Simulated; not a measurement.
# SnCl2 monolayer (1T): the cell at rest, part 2 of 2

Aim: bring SnCl2 monolayer (1T) to small forces and stress, as phonons need.

DFT PBE, scalar-relativistic, plane waves, PAW.

So far. Step 2 (Probe on a coarse mesh): The coarse mesh shows a gap of 1.74 eV.

## (5) Tight relaxation

Phonons need a cell at rest on their own settings, so the relaxation is repeated with tight tolerances on forces and stress on the k mesh and occupations of the first response run.

The input, input.yaml:

```yaml
crystal:
  lattice:
    - [4.2964106561, 0.0, 0.0]
    - [-2.1482053281, 3.7208007733, 0.0]
    - [0.0, 0.0, 29.2]
  atoms:
    - { symbol: Sn, position: [0.0, 0.0, 0.3424657534] }
    - { symbol: Cl, position: [0.3333333333, 0.6666666667, 0.3933763716] }
    - { symbol: Cl, position: [0.6666666667, 0.3333333333, 0.2915551352] }
  periodic: [true, true, false]
kpoints:
  mp_grid: { grid: [9, 9, 1] }
hamiltonian:
  xc: pbe
scf:
  occupations: { method: fixed }
output:
  forces: true
  stress: true
  eigenvalues: true
  write_density: true
  write_potential: true
  elf: true
  volumetric_format: npy
relax:
  adjacent_minimum: "off"
  f_tol: 0.001
  max_steps: 60
  cell: { stress_2d_tol: 0.002 }
```

The run is started by

```console
$ dft run input.yaml --threads 8 --pin off --max-ram 14336MiB --backend cpu --events-out ev --progress --plain --runs-dir out
```

Numbers of over 12 decimals in the logs are rounded to 6 here.

Output:

```text
[...]
Crystal: 3 atoms, lattice volume = 466.794 Å³
Basis set: ecut = 420 eV, 9067 PW (Γ), exchange–correlation on 60×60×400 points (8 copies of the dense FFT grid, shifted against one another)
Bands: 18, of which v1, the nominal top of the filled ones, is band 14 counted from 1 (13 counted from 0)
Symmetry: 12 space group operations
[...]
k-points: 12 of 81
[...]
--- Relaxed structure (3 steps of the walk, 3 accepted, 1 SCFs on fresh bases) ---
[...]
cell:  # Å, volume = 466.8595 Å³
    - [4.296713, 2.8869734914475552e-11, 0]
    - [-2.148357, 3.721063, 0]
    - [0, 0, 29.2]
  atoms:
    - { symbol: Sn, position: [0, 0, 0.342466] }
    - { symbol: Cl, position: [0.333333, 0.666667, 0.393400] }
    - { symbol: Cl, position: [0.666667, 0.333333, 0.291531] }
[key lines of the parts left out:]
SCF converged after 8 iterations
Free energy (F): -8186.149573 eV
Fermi energy:    -6.780968 eV
P = ½ c Tr σ = 0.0019 N/m
```

Wall time 4.4 s (8 threads of Arm Neoverse V2, shared host); peak memory 0.95 GiB; 30 s of CPU time.

Little changed from the start: no atom moved by 0.005 Å and no cell edge by 0.1 %.

Numbers from this step:

* gap on the k-mesh: 2.376 eV

Electrostatic potential energy in the ac plane at fractional y = 0.000, with atoms of Sn within 0.2 Å of it. With pseudopotentials it is smooth inside the atoms' cores, unlike the true potential.

Values in eV, 24 rows by 14 columns, each cell a mean:
```
 0.0  0.0  0.0  0.0  0.0  0.0  0.0  0.0  0.0  0.0  0.0  0.0  0.0  0.0
 0.0  0.0  0.0  0.0  0.0  0.0  0.0  0.0  0.0  0.0  0.0  0.0  0.0  0.0
 0.0  0.0  0.0  0.0  0.0  0.0  0.0  0.0  0.0  0.0  0.0  0.0  0.0  0.0
 0.0  0.0  0.0  0.0  0.0  0.0  0.0  0.0  0.0  0.0  0.0  0.0  0.0  0.0
 0.0  0.0  0.0  0.0  0.0  0.0  0.0  0.0  0.0  0.0  0.0  0.0  0.0  0.0
 0.0  0.0  0.0  0.0  0.0  0.0  0.0  0.0  0.0  0.0  0.0  0.0  0.0  0.0
 0.0  0.0  0.0  0.0  0.0  0.0  0.0  0.0  0.0  0.0  0.0  0.0  0.0  0.0
 0.0  0.0  0.0  0.0  0.0  0.0  0.0  0.0  0.0  0.0  0.0  0.0  0.0  0.0
 0.0  0.0  0.0  0.0  0.0  0.0  0.0  0.0  0.0  0.0  0.0  0.0  0.0  0.0
 0.0  0.0  0.0  0.0  0.0  0.0  0.0  0.0  0.0  0.0  0.0  0.0  0.0  0.0
 0.0  0.0  0.0  0.0  0.0  0.0  0.0  0.0  0.0  0.0  0.0  0.0  0.0  0.0
 0.0  0.0  0.0  0.0  0.0  0.0  0.0  0.0  0.0  0.0  0.0  0.0  0.0  0.0
-0.1 -0.1 -0.1  0.0  0.0  0.0  0.0  0.0  0.0  0.0  0.0 -0.1 -0.1 -0.1
-0.7 -0.7 -0.6 -0.5 -0.4 -0.4 -0.5 -0.5 -0.4 -0.4 -0.4 -0.5 -0.6 -0.7
-6.2 -5.9 -5.0 -3.7 -2.7 -2.3 -2.5 -2.6 -2.5 -2.4 -3.0 -4.2 -5.4 -6.1
-2.8 -4.4 -9.8 -9.6 -7.6 -4.1 -2.7 -2.4 -3.0 -5.1 -8.7 -9.8 -8.3 -3.3
-7.9 -8.2 -8.0 -6.7 -4.6 -3.1 -2.7 -2.7 -2.8 -3.5 -5.4 -7.3 -8.3 -8.0
-1.8 -1.7 -1.4 -1.1 -1.0 -1.1 -1.3 -1.4 -1.2 -1.0 -1.0 -1.2 -1.5 -1.7
-0.2 -0.2 -0.2 -0.1 -0.1 -0.1  0.0  0.0  0.0 -0.1 -0.1 -0.1 -0.2 -0.2
 0.0  0.0  0.0  0.0  0.0  0.0  0.0  0.0  0.0  0.0  0.0  0.0  0.0  0.0
 0.0  0.0  0.0  0.0  0.0  0.0  0.0  0.0  0.0  0.0  0.0  0.0  0.0  0.0
 0.0  0.0  0.0  0.0  0.0  0.0  0.0  0.0  0.0  0.0  0.0  0.0  0.0  0.0
 0.0  0.0  0.0  0.0  0.0  0.0  0.0  0.0  0.0  0.0  0.0  0.0  0.0  0.0
 0.0  0.0  0.0  0.0  0.0  0.0  0.0  0.0  0.0  0.0  0.0  0.0  0.0  0.0
```
Columns run along a (4.3 Å; values clipped at the 3rd and 97th percentile), rows up along c (29.2 Å). Atoms in or near the plane, at fractional coordinates: Sn at (0.00, 0.34).

ELF in the ac plane at fractional y = 0.000, with atoms of Sn within 0.2 Å of it. It is the smooth field of the valence electrons, not physical close to the nuclei.

Ten even steps from '_' (0.00) to '@' (0.65), each cell a mean:
```
____________________________
____________________________
____________________________
____________________________
____________________________
____________________________
____________________________
____________________________
____________________________
____________________________
____________________________
____________________________
____________________________
________::==++++++--..______
----::::--##@@@@%%**--::::--
..::====--::..::..::==++--..
======----==**##**==----====
______..--**%%%%%%++::______
__________........__________
____________________________
____________________________
____________________________
____________________________
____________________________
```
Columns run along a (4.3 Å), rows up along c (29.2 Å). Atoms in or near the plane, at fractional coordinates: Sn at (0.00, 0.34).

Valence density in the ac plane at fractional y = 0.000, with atoms of Sn within 0.2 Å of it. It is the smooth field of the valence electrons, not physical close to the nuclei.

Ten steps, logarithmic in the rise over the least value, from '0' (0.00 × 1e0 e/Å³) to '9' (8.97 × 1e0 e/Å³), each cell a mean:
```
00000000000000
00000000000000
00000000000000
00000000000000
00000000000000
00000000000000
00000000000000
00000000000000
00000000000000
00000000000000
00000000000000
00000000000000
00000000000000
00000000000000
22111122211112
98632111112479
65321122111245
00000111110000
00000000000000
00000000000000
00000000000000
00000000000000
00000000000000
00000000000000
```
Columns run along a (4.3 Å), rows up along c (29.2 Å). Atoms in or near the plane, at fractional coordinates: Sn at (0.00, 0.34).

The largest force component left is 0.083 meV/Å, within the tolerances set.

## (6) Results

```json
{
  "space group after relaxation (within 0.01 Å)": "P-3m1",
  "lattice constant a": "4.297 Å",
  "lattice constant b": "4.297 Å",
  "area per atom": "5.33 Å²",
  "gap on the k-mesh": "2.38 eV"
}
```

What this shows: The largest force component left is 0.083 meV/Å, within the tolerances set. The relaxation keeps the symmetry of its start, so it says nothing on stability against lower symmetry. Spin-orbit coupling is left out, which can matter for the heavy elements here. The starting cell was built on a prototype and not taken from a measurement.

[Logs are printed without paths, hosts, clocks, repeated set-up lines and the standing remarks that a program may print on its own settings, such as how far it seeks lower states.]

[Hosts, paths, dates, database ids (printed as entryN), source tags and the programs' standing remarks are cut or masked in the printed files.]
